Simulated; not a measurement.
# Photoemission of amorphous Ta2O5

How wide do site differences make the core lines of amorphous Ta2O5? Spin–orbit coupling is left out of the bands throughout.

Program: an electronic-structure code. Level of theory: DFT, PBEsol, plane-wave PAW, scalar-relativistic; PAW set soft_1. Results are calculated unless marked as measured.

## 1. The starting structure

The cell holds 28 atoms: 8 Ta and 20 O. Its edges and angles: a = 7.415 Å, b = 7.415 Å, c = 7.415 Å, α = 90.0°, β = 90.0°, γ = 90.0°. How the cell was made: glass; density 7.2 g/cm³; hottest run set to 3500 K; random start, relaxed, three short dynamics runs, relaxed.

## 2. Relaxation

Random starting positions are first pushed apart, with loose settings.

The input, input.yaml:

```yaml
crystal:
  lattice:
    - [7.4148190106, 0.0, 0.0]
    - [0.0, 7.4148190106, 0.0]
    - [0.0, 0.0, 7.4148190106]
  atoms:
    - { symbol: Ta, position: [0.8050029237, 0.8079407897, 0.515325561], spin: 0.6 }
    - { symbol: Ta, position: [0.2858013801, 0.0539307024, 0.3833688808], spin: -0.6 }
    - { symbol: Ta, position: [0.4349475522, 0.9741861933, 0.8976776081], spin: 0.6 }
    - { symbol: Ta, position: [0.806215331, 0.3164520874, 0.1490385835], spin: -0.6 }
    - { symbol: Ta, position: [0.194025476, 0.3904589138, 0.7979338861], spin: 0.6 }
    - { symbol: Ta, position: [0.9837377875, 0.7902938369, 0.0001619431], spin: -0.6 }
    - { symbol: Ta, position: [0.3863073572, 0.5272236856, 0.3010019171], spin: 0.6 }
    - { symbol: Ta, position: [0.7101182402, 0.2860609738, 0.6367676853], spin: -0.6 }
    - { symbol: O, position: [0.6796783055, 0.5976810076, 0.3140056311] }
    - { symbol: O, position: [0.6302472452, 0.0117677949, 0.1135177896] }
    - { symbol: O, position: [0.8057580719, 0.038310015, 0.285394009] }
    - { symbol: O, position: [0.5804455662, 0.7198788723, 0.7198764919] }
    - { symbol: O, position: [0.1239454885, 0.9253248028, 0.6277917789] }
    - { symbol: O, position: [0.0352482766, 0.6066828099, 0.2865280489] }
    - { symbol: O, position: [0.3301179837, 0.7140283787, 0.5305917663] }
    - { symbol: O, position: [0.0692246522, 0.6727209301, 0.7317007394] }
    - { symbol: O, position: [0.9406389571, 0.4484160427, 0.7111705367] }
    - { symbol: O, position: [0.7294244241, 0.1517654177, 0.8916992061] }
    - { symbol: O, position: [0.2621253367, 0.2304582864, 0.0110854861] }
    - { symbol: O, position: [0.1500835506, 0.2572669312, 0.5208354127] }
    - { symbol: O, position: [0.4503107378, 0.893232725, 0.6293459914] }
    - { symbol: O, position: [0.8838139635, 0.4651120859, 0.4651691875] }
    - { symbol: O, position: [0.1462857687, 0.7825314906, 0.5019108378] }
    - { symbol: O, position: [0.5355617589, 0.8551371604, 0.3461339029] }
    - { symbol: O, position: [0.2669977219, 0.6443116819, 0.8982471979] }
    - { symbol: O, position: [0.4567253695, 0.5316075675, 0.0223296859] }
    - { symbol: O, position: [0.8095532804, 0.610890942, 0.7086863085] }
    - { symbol: O, position: [0.45562712, 0.391261088, 0.5564932436] }
magnetization:
  spin_polarized: true
kpoints:
  mp_grid: { grid: [1, 1, 1] }
scf:
  occupations: { method: fermi_dirac, width: 0.1 }
  n_extra_bands: 20
hamiltonian:
  xc: pbesol
  pseudopotentials: { kind: paw, paw: { folder: soft_1 }, xc_functional: pbe }
output:
  forces: true
basis:
  ecutwfc: 320
relax:
  f_tol: 0.2
  max_steps: 25
```

Started as:

```bash
$ dft run input.yaml --threads 8 --pin off --max-ram 23552MiB --backend cpu --events-out ev --progress --plain --runs-dir out
```

Numbers of over 12 decimals in the logs are rounded to 6 here.

Log:

```text
Warning: basis.ecutwfc = 320 eV is below the records' recommended 420 eV, and the density's cutoff is lower with it unless basis.ecutrho_ratio is high enough to keep the records' density cutoff: compare with a run at a higher cutoff
scf.n_extra_bands = 20 over 112 filled bands (N_el = 224.0): the run solves 132 bands
Engine: dft, aarch64-unknown-linux-gnu
Pseudopotentials: kind: paw
Pseudopotential: Ta, paw, valence charge 13, recommended cutoff 420 eV (normal), soft_1/Ta.paw
Pseudopotential: O, paw, valence charge 6, recommended cutoff 420 eV (normal), soft_1/O.paw
Functional definition: PBEsol
  exchange = pbesol_x
  correlation = pbesol_c
Crystal: 28 atoms, lattice volume = 407.663 Å³
Basis set: ecut = 320 eV, 5257 PW (Γ), exchange–correlation on 90×90×90 points (8 copies of the dense FFT grid, shifted against one another)
Bands: 132, of which v1, the nominal top of the filled ones, is band 112 counted from 1 (111 counted from 0)
Symmetry: 1 space group operations
Space group: P1 (ITA 1), of the structure as read, at distance tolerance 7.4e-5 Å
Magnetic group: BNS 1.1 (UNI 1), of the structure as read, at distance tolerance 7.4e-5 Å
k-points: 1
Non-local potential: Ta, projectors of the file, l = 0: 3, l = 1: 2, l = 2: 2, l = 3: 1
Non-local potential: O, projectors of the file, l = 0: 2, l = 1: 2, l = 2: 1
PAW form: soft (Blöchl's): semilocal exchange-correlation on the pseudo side does not see the compensation charge
PAW frozen core: Ta, regenerated for the run's functional, and the local potential with it (the file was generated under x = pbe(κ = 0.804, μ = 0.219515), c = pbe(β = 0.066725))
PAW frozen core: O, regenerated for the run's functional, and the local potential with it (the file was generated under x = pbe(κ = 0.804, μ = 0.219515), c = pbe(β = 0.066725))
PAW one-centre angular grid: Ta, 590 points (default); XC on 64 Gauss nodes
PAW one-centre angular grid: O, 110 points (default); XC on 64 Gauss nodes
Initial density: superposition of atomic densities (chi_scale 0.1, normalization cell, long waves kept (reshape's long-wave potential 0.75 eV rms))
Starting moments: Σ|m| = 4.8 μB on 8 of 28 sites
Starting magnetic order: compensated ferrimagnet; no operation exchanges its spin sublattices
Initial wavefunctions: pseudopotential atomic-orbital guess
Functional: x = pbesol(κ = 0.804, μ = 0.123457), c = pbesol(β = 0.046)
SCF iter   1: F=—  HF=-89654.183142 eV  |F-HF|=—  |Δ(HF+E_count)|=         —  Δρ=1.08e-1 (↑1.07e-1 ↓1.08e-1)  dr2=5.23e2  dr2_m=9.63e-2  M=-0.854 μB ∫|m|=4.005 μB  β_m=0.30  ethr=3.10e-3  ⟨swp⟩=5.0  Hψ=896  notcnv=0
Mixer restart at iter 1: flushing history
[...]
relax step  20: F+E_penalty+E_count = -89686.23842813 eV  Δ(F+E_penalty+E_count) = -5.711e-1 eV  max|allowed force component| = 1.037e0 eV/Å  Δτ_max = 0.1924 Å  (8 SCF iters, dr2 threshold 1.00e-4 eV, accepted)
relax step  25: F+E_penalty+E_count = -89687.82127642 eV  Δ(F+E_penalty+E_count) = -2.918e-1 eV  max|allowed force component| = 3.253e-1 eV/Å  Δτ_max = 0.1951 Å  (12 SCF iters, accepted)
Step failed. What follows is not a result of the run: it is the report of the last solve that finished, which converged after 12 SCF iterations.
Magnetization: 0.0000 μB (112.0000 up, 112.0000 down)
Absolute magnetization: 0.0000 μB (∫|ρ↑−ρ↓|, with the PAW one-centre terms)
Spin contamination: 0.0000 ħ² per cell (⟨S²⟩ above its minimum at these occupations)
Per-site moments (μB) at R_I (Å): [(2.0701407705207367e-8, 0.728876), (6.626807263772973e-9, 0.746572), (-1.1992507666978618e-8, 0.751301), (2.1774554921029525e-10, 0.757251), (-4.077820038292211e-10, 0.766552), (-1.828947875726188e-8, 0.731783), (9.02691387843543e-9, 0.773876), (-1.2093797087512308e-9, 0.749527), (-4.577626993066891e-8, 0.779385), (2.303779699570845e-8, 0.751301), (-2.7636331186476176e-8, 0.781428), [...]
Free energy (F): -89687.821276 eV
Harris-Foulkes:  -89687.821276 eV  (|F-HF|=4.46e-8)
Internal energy: -89687.819033 eV  (E = F + TS)
E sigma→0 (E₀):  -89687.820155 eV
Entropy (-TS):   -0.002243 eV (-0.080 meV/atom)
Fermi energy:    8.544991 eV
--- Per-component energies (eV) ---
  E_band       = -2341.728993
  E_kinetic    = 6492.969218
  E_local      = -18848.636637  (includes V_loc(G=0)·N_el)
  E_nonlocal   = 965.645598
  E_hartree    = 7201.107328
  E_xc         = -3951.460300
  E_vxc        = -3663.740627  (∫ρ·V_xc dr)
  E_paw        = -68577.764966  (= ΣΔE_a)
  E_vpaw       = -1690.230761  (= ΣTr[D̂ρ^β])
  E_aug_tail   = 0.044172  (compensation charges beyond the density's cutoff)
  E_ewald      = -12972.138905
  E_core_change = 2.415461  (= ΣΔE_core)
  E_smearing   = -0.002243  (= −TS)
  E_closure    = -0.000000  (closes the sum)
  Σ components = -89687.821276   (vs F -89687.821276, Δ=0.00e0)
--- Forces (eV/Å), atoms counted from 1 ---
  atom   1  Ta     0.21778982    -0.23000711    -0.00472751
  atom   2  Ta     0.08266465    -0.02790991     0.06906416
  atom   3  Ta    -0.02500604    -0.03732334    -0.05215021
  atom   4  Ta     0.02555706    -0.00660931    -0.07259654
  atom   5  Ta    -0.19768608     0.11353392     0.17310334
  atom   6  Ta     0.08649387    -0.16407422    -0.06554191
  atom   7  Ta    -0.05894218     0.08326748     0.05495911
  atom   8  Ta     0.06865225     0.00770147    -0.05655469
[...]
atom  25  O      0.03708768    -0.05417542     0.04308569
  atom  26  O     -0.05389812    -0.11982874     0.09970734
  atom  27  O      0.06512956     0.12589406    -0.01930334
  atom  28  O      0.18388737    -0.01284245    -0.02258705
  max |Σ_I F_I| component: 5.74e-5 eV/Å
End of that report.
Error: geometry relaxation did not converge after 25 steps: max|allowed force component| = 3.25e-1 eV/Å (threshold 2.0e-1). Raise `relax.max_steps` over both its present limit and 25, loosen `relax.f_tol`, or start from a geometry closer to equilibrium. Where this run's directory can be resumed (`checkpoint.write`), a resume goes on for up to `relax.max_steps` more
```

It took 49 s on 8 threads of Arm Neoverse V1, shared host; peak memory 0.53 GiB.

The run stopped without converging, so none of its numbers is a property of the system.

The program's message: “Error: geometry relaxation did not converge after 25 steps: max|allowed force component| = 3.25e-1 eV/Å (threshold 2.0e-1). Raise `relax.max_steps` over both its present limit and 25, loosen `relax.f_ …”

(Part 1 of 7 ends here.)

[Logs are printed without paths, hosts, clocks, repeated set-up lines and the standing remarks that a program may print on its own settings, such as how far it seeks lower states.]

[Hosts, paths, dates, database ids (printed as entryN), source tags and the programs' standing remarks are cut or masked in the printed files.]

[Maps of the electrostatic potential energy from the program leave out the sawtooth potential of an applied field or a dipole correction, so their vacuum need not be flat; work functions include it.]
